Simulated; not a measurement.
Entries from a set of simulations; values are calculated unless marked as measured.

```
! title: A hypothetical structure for Al2Ga4Mo
! method: DFT, PBE, plane-wave PAW, files of the set soft_1, scalar-relativistic, no spin, cell and ions relaxed at zero pressure; PAW set soft_1 (and 1 further level or step)
! program: unnamed code
! settings of one run: cutoff 420 eV, 7×7×7 k-mesh, Fermi-Dirac occupations, smearing width 0.05 eV, PAW set soft 1
! cost: 2 runs, 17 s in all on 4 threads of AMD EPYC 9R14 (Zen 4), shared host (the runs of this entry)
! notes: Bands cross the Fermi level, so it is a metal or semimetal at this level. The runs have no spin, and magnetism wasn’t tested.
! space group, relaxed: I4/mmm
! conventional cell: a = 6.672, b = 6.672, c = 5.108 Å; α = 90.0°, β = 90.0°, γ = 90.0°
! volume per atom: 16.24 Å³ (guess 15.64)
CELL_PARAMETERS angstrom
-3.33604 3.33604 2.55401
3.33604 -3.33604 2.55401
3.33604 3.33604 -2.55401
ATOMIC_POSITIONS crystal
Mo 0.00000 0.00000 0.00000
Ga 0.69611 0.30389 0.00000
Ga 0.30389 0.69611 0.00000
Ga 0.69611 0.69611 0.39222
Ga 0.30389 0.30389 0.60778
Al 0.25000 0.75000 0.50000
Al 0.75000 0.25000 0.50000
```

[Logs are printed without paths, hosts, clocks, repeated set-up lines and the standing remarks that a program may print on its own settings, such as how far it seeks lower states.]

[Hosts, paths, dates, database ids (printed as entryN), source tags and the programs' standing remarks are cut or masked in the printed files.]
